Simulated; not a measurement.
**What other settings do to the phonons of LiCl (model cell, started as NiAs type)**

Which inputs matter for the phonons of LiCl (model cell, started as NiAs type), and which break the run?

Program: an electronic-structure code. Level of theory: DFT PBEsol, scalar-relativistic, plane waves, PAW. Results are calculated unless marked as measured.

The structure was built from a prototype and need not be the compound's stable phase.

### 1. Starting point

Symmetry: P6_3/mmc, No. 194, hexagonal system. Conventional cell: a = 3.540 Å, b = 3.540 Å, c = 5.975 Å, α = 90.00°, β = 90.00°, γ = 120.00°. Nearest to Li lie 6 Cl at 2.53 Å. Nearest to Cl lie 6 Li at 2.53 Å. Farther neighbours and most contacts between anions are not listed.

### 2. Phonons on a q mesh

The cell comes from relaxations at this level that are not shown. The mesh has a single point along some directions, so zone-edge points there are not solved. Linear response on a 3×3×1 q mesh gives force constants as far as a supercell of that size would.

File input.yaml:

```yaml
crystal:
  lattice:
    - [3.5400455173, 2.8987e-06, 0.0]
    - [-1.770025269, 3.0657678992, 0.0]
    - [0.0, 0.0, 5.9747085863]
  atoms:
    - { symbol: Li, position: [0.0, 0.0, 0.0] }
    - { symbol: Li, position: [0.0, 0.0, 0.5] }
    - { symbol: Cl, position: [0.3333333333, 0.6666666667, 0.25] }
    - { symbol: Cl, position: [0.6666666667, 0.3333333333, 0.75] }
kpoints:
  mp_grid: { grid: [6, 6, 4] }
hamiltonian:
  xc: pbesol
scf:
  occupations: { method: fixed }
output:
  eigenvalues: true
phonons:
  method: dfpt
  dielectric: true
  rigid_motions: translations
  raman: true
  qmesh: [3, 3, 1]
  temperatures: { t_max: 1000, t_step: 50 }
  qpath:
    path:
      - [[0.0, 0.0, 0.0], [0.5, 0.0, 0.0], [0.33333333, 0.33333333, 0.0], [0.0, 0.0, 0.0], [0.0, 0.0, 0.5], [0.5, 0.0, 0.5], [0.33333333, 0.33333333, 0.5], [0.0, 0.0, 0.5]]
      - [[0.5, 0.0, 0.5], [0.5, 0.0, 0.0]]
      - [[0.33333333, 0.33333333, 0.5], [0.33333333, 0.33333333, 0.0]]
    npoints: 10
```

The run is started by

```
$ dft run input.yaml --threads 4 --pin off --max-ram 7168MiB --backend cpu --events-out ev --progress --plain --runs-dir out
```

Numbers of over 12 decimals in the logs are rounded to 6 here.

Output:

```text
Warning: phonons: the dynamical matrix that this run interpolates holds no multipole term above the dipole-dipole one, and a site of this crystal is no centre of inversion, so its interpolated transverse optical and acoustic branches and sound speeds can stay off near Gamma, and the density of states and the thermodynamics with them. What a run solves at a wave vector of phonons.qpoints, Gamma apart, where the deck admits one, is free of this, and under fd what a larger phonons.supercell samples
Engine: dft, x86_64-unknown-linux-gnu
Pseudopotentials: kind: paw
Pseudopotential: Li, paw, valence charge 3, recommended cutoff 420 eV (normal), Li.paw
Pseudopotential: Cl, paw, valence charge 7, recommended cutoff 420 eV (normal), Cl.paw
Functional definition: PBEsol
  exchange = pbesol_x
  correlation = pbesol_c
Crystal: 4 atoms, lattice volume = 64.843 Å³
Basis set: ecut = 420 eV, 1285 PW (Γ), exchange–correlation on 48×48×80 points (8 copies of the dense FFT grid, shifted against one another)
Bands: 14, of which v1, the nominal top of the filled ones, is band 10 counted from 1 (9 counted from 0)
Symmetry: 24 space group operations
k-points: 47 of 144 (irreducible under 2 space group operations, time reversal used)
Non-local potential: Li, projectors of the file, l = 0: 3, l = 1: 2, l = 2: 1
Non-local potential: Cl, projectors of the file, l = 0: 2, l = 1: 2, l = 2: 2
PAW form: soft (Blöchl's): semilocal exchange-correlation on the pseudo side does not see the compensation charge
PAW frozen core: Cl, regenerated for the run's functional, and the local potential with it (the file was generated under x = pbe(κ = 0.804, μ = 0.219515), c = pbe(β = 0.066725))
PAW one-centre angular grid: Li, 110 points (default); XC on 64 Gauss nodes
PAW one-centre angular grid: Cl, 110 points (default); XC on 64 Gauss nodes
Initial density: superposition of atomic densities (neutral atoms: chi_scale 0, normalization atom), corrected by the library's trained network
Initial wavefunctions: pseudopotential atomic-orbital guess
Functional: x = pbesol(κ = 0.804, μ = 0.123457), c = pbesol(β = 0.046)
SCF iter   1: F=—  HF=-2534.909898 eV  |F-HF|=—  |Δ(HF+E_count)|=         —  Δρ=3.87e-3  dr2=1.27e-2  ethr=1.77e-3  ⟨swp⟩=4.3  Hψ=2924  notcnv=0  defer=23
preconditioner: auto → none  [insulator: Δε(μ)=6.268 eV  Ē_g=12.937 eV  n_scr=10 (ndim 8)  ℏωp=18.4 eV  f_vac=0.000  ε∞_Penn≈3.0]
SCF iter   2: F=—  HF=-2534.903583 eV  |F-HF|=—  |Δ(HF+E_count)|=   6.32e-3  Δρ=1.16e-3  dr2=4.41e-4  ethr=6.37e-5  ⟨swp⟩=2.7  Hψ=1462  notcnv=0  defer=93
SCF iter   3: F=—  HF=-2534.903418 eV  |F-HF|=—  |Δ(HF+E_count)|=   1.66e-4  Δρ=3.94e-4  dr2=5.18e-5  ethr=2.21e-6  ⟨swp⟩=2.0  Hψ=1196  notcnv=0  defer=87
SCF iter   4: F=—  HF=-2534.903416 eV  |F-HF|=—  |Δ(HF+E_count)|=   1.36e-6  Δρ=3.91e-5  dr2=5.24e-7  ethr=2.59e-7  ⟨swp⟩=2.0  Hψ=752  notcnv=0  defer=6
SCF iter   5: F=—  HF=-2534.903416 eV  |F-HF|=—  |Δ(HF+E_count)|=   5.90e-7  Δρ=3.45e-6  dr2=4.16e-9  ethr=2.62e-9  ⟨swp⟩=2.7  Hψ=1204  notcnv=0
SCF iter   6: F=-2534.903416 eV  HF=-2534.903416 eV  |F-HF|=1.36e-12  |Δ(HF+E_count)|=   3.47e-9  Δρ=3.29e-7  dr2=5.25e-11  ethr=1.00e-12  ⟨swp⟩=7.7  Hψ=4080  notcnv=0
SCF 1 converged in 6 iterations: F = -2534.903416 eV  dr2 = 5.25e-11
  greatest PAW one-centre occupation: 0.999 electrons in one spin orbital (limit 2), on the Li atom at site 1 (counted from 0), in its partial waves of l = 0
DFPT response loops at Γ: preconditioner auto → none (the input reference at scf.mixing.eps_inf says where Resta's filter doesn't serve); β = 0.50; Broyden in place of MSR1
── the response to a field inside a basis, on 10×10×6 k-points: an SCF that follows is theirs, and a resumed run solves both again ──
Bands: 11, of which v1, the nominal top of the filled ones, is band 10 counted from 1 (9 counted from 0)
k-points: 90 of 600 (irreducible under 8 space group operations)
Initial density: handed on by an earlier stage of this run
Initial wavefunctions: pseudopotential atomic-orbital guess (no wavefunctions were taken with the density)
Eigensolver: Dense (90 Hₖ)
SCF iter   1: F=—  HF=-2534.901519 eV  |F-HF|=—  |Δ(HF+E_count)|=         —  Δρ=9.45e-5  dr2=8.14e-7  ethr=1.00e-1
preconditioner: auto → none  [insulator: Δε(μ)=6.454 eV  Ē_g=11.852 eV  n_scr=10 (ndim 8)  ℏωp=18.4 eV  f_vac=0.000  ε∞_Penn≈3.4]
SCF iter   2: F=—  HF=-2534.901520 eV  |F-HF|=—  |Δ(HF+E_count)|=   8.73e-7  Δρ=4.76e-5  dr2=2.01e-7  ethr=4.07e-9
SCF iter   3: F=—  HF=-2534.901520 eV  |F-HF|=—  |Δ(HF+E_count)|=   3.18e-7  Δρ=1.89e-6  dr2=2.63e-9  ethr=1.01e-9
SCF iter   4: F=-2534.901520 eV  HF=-2534.901520 eV  |F-HF|=3.96e-11  |Δ(HF+E_count)|=  6.09e-10  Δρ=4.62e-7  dr2=4.72e-11  ethr=1.32e-11
SCF 1 converged in 4 iterations: F = -2534.901520 eV  dr2 = 4.72e-11
DFPT response loops at Γ: mixed as the last ones told, above
DFPT response loops at Γ: mixed as the last ones told, above
NSCF: frozen V_eff on 21 k-points
NSCF: frozen V_eff on 288 k-points
DFPT response loops at q = (0, 0.333333, 0) (fractional): mixed as the last ones told, above
NSCF: frozen V_eff on 288 k-points
DFPT response loops at q = (0.333333, 0.333333, 0) (fractional): mixed as the last ones told, above
SCF converged after 6 iterations
Free energy (F): -2534.903416 eV
Harris-Foulkes:  -2534.903416 eV  (|F-HF|=1.36e-12)
Internal energy: -2534.903416 eV  (E = F + TS)
E sigma→0 (E₀):  -2534.903416 eV
Fermi energy:    2.053218 eV
--- Per-component energies (eV) ---
  E_band       = -199.453323
  E_kinetic    = 367.097065
  E_local      = -633.562650  (includes V_loc(G=0)·N_el)
  E_nonlocal   = -8.343685
  E_hartree    = 182.909195
  E_xc         = -234.541864
  E_vxc        = -272.144466  (∫ρ·V_xc dr)
  E_paw        = -1323.044004  (= ΣΔE_a)
  E_vpaw       = -18.318128  (= ΣTr[D̂ρ^β])
  E_aug_tail   = 0.000220  (compensation charges beyond the density's cutoff)
  E_ewald      = -885.574557
  E_core_change = 0.156864  (= ΣΔE_core)
  E_smearing   = -0.000000  (= −TS)
  E_closure    = 0.000000  (closes the sum)
  Σ components = -2534.903416   (vs F -2534.903416, Δ=0.00e0)
--- Band table (eV; the first three rows and the last of 47) ---
  k-point 0: bands = [... 6 lower, 1.8308, 1.8598, 2.0532, 2.0532, 8.3642, 8.6528, 12.1975, 12.1975]
  k-point 1: bands = [... 6 lower, 1.8642, 1.8642, 2.0217, 2.0217, 8.8354, 8.8374, 12.1666, 12.1666]
  k-point 2: bands = [... 6 lower, 1.9439, 1.9439, 1.9439, 1.9439, 9.1652, 9.1652, 12.3821, 12.3821]
  k-point 46: bands = [... 6 lower, 0.2834, 0.6814, 0.9993, 1.5033, 9.5714, 10.8007, 11.1451, 11.4121]
--- Phonons (Γ-DFPT): 4 representative perturbations + reference, on 47 of 144 k-points (Σ response iterations 15) ---
  k mesh reduced under 2 symmetry operations, with k and −k counted as one. Each operation leaves every solved perturbation unchanged. A smaller set is not considered because the run solves the response to a homogeneous field
  ASR residual: 3.916e-4 → 0.000e0 eV/Å²; symmetrization residual: 3.401e-5 eV/Å²
  ASR residual per site (eV/Å²): 1.92e-5 1.92e-5 3.92e-4 3.92e-4
  Γ frequencies (cm⁻¹): 0.00 0.00 0.00 121.35 121.35 179.46 179.46 201.26 212.74 221.09 221.09 451.90
  ε∞ (high-frequency dielectric tensor):
        3.081860    -0.000000     0.000000
       -0.000000     3.081860     0.000000
        0.000000     0.000000     3.073331
  ε⁰ (static dielectric tensor: ions relaxed, cell fixed):
       10.291231    -0.000000     0.000000
       -0.000000    10.291231     0.000000
        0.000000     0.000000    11.185985
  ε⁰ − ε∞ (ionic part):
        7.209371    -0.000000     0.000000
       -0.000000     7.209371     0.000000
        0.000000     0.000000     8.112653
  softest optical mode at Γ: 121.35 cm⁻¹; the repairs (sum rule, projections) moved no ω² at Γ by more than (4.36 cm⁻¹)²
  Born effective charges Z* (e; rows j = field, columns β = displacement):
    site 0:
         1.16084   -0.00000   -0.00000
        -0.00000    1.16084    0.00000
        -0.00000    0.00000    1.18496
    site 1:
         1.16084   -0.00000    0.00000
        -0.00000    1.16084   -0.00000
         0.00000   -0.00000    1.18496
    site 2:
        -1.16084    0.00000   -0.00000
         0.00000   -1.16084    0.00000
        -0.00000    0.00000   -1.18496
    site 3:
        -1.16084    0.00000   -0.00000
         0.00000   -1.16084    0.00000
        -0.00000    0.00000   -1.18496
  Z* charge neutrality: 6.011e-4 e pre-enforcement
  solved inside a basis spanned on kpoints, on 10×10×6 k-points: ε∞ is read to err by 6.7e-3, Z* by 7.6e-3 e (field_mesh: kpoints solves on kpoints); Z* is corrected for what the basis lacks
  Raman tensors (in the event stream and the table raman_tensors.tsv): an entry may err by 4.5e-4 Å², one of the second-order susceptibility by 4.1e-21 pm/V (basis, points and sum rule); their sum over the sites missed zero by 1.388e-16 Å² ahead of its enforcement
  optical modes at Γ without the LO–TO term, one row a degenerate level:
      ω (cm⁻¹)  modes    IR ((D/Å)²/amu)  static Raman (Å⁴/amu)  depolarisation
        121.35      2             0.0000                 0.1375           0.750
        179.46      2             0.0000                 0.0000               —
        201.26      1             0.0000                 0.0000               —
        212.74      1            11.1631                 0.0000               —
        221.09      2            21.4268                 0.0000               —
        451.90      1             0.0000                 0.0000               —
  optical modes at Γ + LO–TO along q̂ = [1.0000, 0.0000, 0.0000]:
      ω (cm⁻¹)  modes    IR ((D/Å)²/amu)  static Raman (Å⁴/amu)  depolarisation
        121.35      2             0.0000                 0.1375           0.750
        179.46      2             0.0000                 0.0000               —
        201.26      1             0.0000                 0.0000               —
        212.74      1            11.1631                 0.0000               —
        221.09      1            10.7134                 0.0000               —
        404.01      1            10.7134                 0.0000               —
        451.90      1             0.0000                 0.0000               —
  optical modes at Γ + LO–TO along q̂ = [0.0000, 1.0000, 0.0000]:
      ω (cm⁻¹)  modes    IR ((D/Å)²/amu)  static Raman (Å⁴/amu)  depolarisation
        121.35      2             0.0000                 0.1375           0.750
        179.46      2             0.0000                 0.0000               —
        201.26      1             0.0000                 0.0000               —
        212.74      1            11.1631                 0.0000               —
        221.09      1            10.7134                 0.0000               —
        404.01      1            10.7134                 0.0000               —
        451.90      1             0.0000                 0.0000               —
  optical modes at Γ + LO–TO along q̂ = [0.0000, 0.0000, 1.0000]:
      ω (cm⁻¹)  modes    IR ((D/Å)²/amu)  static Raman (Å⁴/amu)  depolarisation
        121.35      2             0.0000                 0.1375           0.750
        179.46      2             0.0000                 0.0000               —
        201.26      1             0.0000                 0.0000               —
        221.09      2            21.4268                 0.0000               —
        405.87      1            11.1631                 0.0000               —
        451.90      1             0.0000                 0.0000               —
--- Phonons (arbitrary-q DFPT): 3 irreducible q on the 3×3×1 mesh ---
  q = [0.0000, 0.0000, 0.0000] (star 1, of the zone-centre solve; hermiticity 2.18e-5, symmetrization 1.09e-5): -0.00 0.00 0.00 121.35 121.35 179.46 179.46 201.26 212.74 221.09 221.09 451.90
  q = [0.0000, 0.3333, 0.0000] (star 6, 6 solved perturbations in 651 linear systems a pass and spin channel, the states on 144 of 144 k-point pairs; hermiticity 2.93e-7, symmetrization 1.57e-7): 95.83 99.24 134.57 168.62 172.21 184.84 198.67 205.45 216.34 220.22 324.76 403.11
  q = [0.3333, 0.3333, 0.0000] (star 2, 4 solved perturbations in 316 linear systems a pass and spin channel, the states on 144 of 144 k-point pairs; hermiticity 3.10e-7, symmetrization 1.65e-7): 141.73 141.73 163.90 181.75 181.75 194.87 195.55 221.74 221.74 288.13 288.13 306.13
  sum rule: each row above includes the acoustic sum rule's correction from the zone centre's row sums; it moved no ω² by more than (1.73 cm⁻¹)²
  mesh force constants: q→R imaginary residual 1.29e-16; ASR residual 3.916e-4 → 0.000e0 eV/Å²; symmetrization residual 1.776e-15 eV/Å²
  interpolated dispersion: 94 rows × 12 modes
  density of states and harmonic sums: on the 21×21×11 q-mesh, interpolated from the force constants of a 3×3×1 supercell (with the dipole–dipole term)
  largest difference from the sums on the solved wave vectors: F 5.11e-2 eV, S 7.99e-5 and C_V 2.85e-5 eV/K
  zero-point energy: 0.151703 eV/cell   skipped modes (ω ≤ 0): 3   left out of the sums: 5.15e-5 of the cell's modes: C_V's classical limit lies that fraction below 3 k_B per atom; for a crystal, a wire or a layer, F and S can be off by more, and a phonons.interpolated_qmesh denser along its periods is the remedy for the sampling
```

The job ended after 99 s (4 threads of Intel Xeon Platinum 8488C (Sapphire Rapids), shared host; peak memory 1.1 GiB).

A gap read on the k-mesh alone can miss the band edges.

This step gave:

```
gap on the k-mesh                                             : 6.311 eV
volume per atom                                               : 16.21 Å³
sum-rule residual before enforcement                          : 3.92e-4 eV/Å²
miss of the charge sum rule                                   : 6.01e-4 e
estimated error of the dielectric tensor                      : 0.006659
estimated error of the Born charges                           : 0.007561 e
point group                                                   : 6/mmm
highest optical mode at the zone centre (no LO-TO term)       : 451.9 cm⁻¹
lowest optical zone-centre mode                               : 121.3 cm⁻¹
mean high-frequency dielectric constant                       : 3.079
largest Born charge (third of the trace)                      : 1.169 e
mean static dielectric constant                               : 10.59
top of the zone-centre spectrum with the field                : 451.9 cm⁻¹
lowest mode on the q mesh (acoustic modes at Γ apart)         : 95.83 cm⁻¹
highest frequency at a solved wavevector (no LO-TO term at Γ) : 451.9 cm⁻¹
```

Frequencies (cm⁻¹) solved at each irreducible wavevector; negative means imaginary. Frequencies by wavevector, by row:

| q in reciprocal lattice units | star | mode 1 | mode 2 | mode 3 | mode 4 | mode 10 | mode 11 | mode 12 |
| --- | --- | --- | --- | --- | --- | --- | --- | --- |
| 0 0 0 | 1 | 0 | 0 | 0 | 121.3 | 221.1 | 221.1 | 451.9 |
| 0 0.3333 0 | 6 | 95.8 | 99.2 | 134.6 | 168.6 | 220.2 | 324.8 | 403.1 |
| 0.3333 0.3333 0 | 2 | 141.7 | 141.7 | 163.9 | 181.8 | 288.1 | 288.1 | 306.1 |

Symmetry leaves 3 wavevectors to solve. The lowest mode among them, the acoustic zeros apart, lies at q = (0, 0.333, 0) and is real, 95.8 cm⁻¹.

(Continued in part 2 of 3.)

[Logs are printed without paths, hosts, clocks, repeated set-up lines and the standing remarks that a program may print on its own settings, such as how far it seeks lower states.]

[Hosts, paths, dates, database ids (printed as entryN), source tags and the programs' standing remarks are cut or masked in the printed files.]
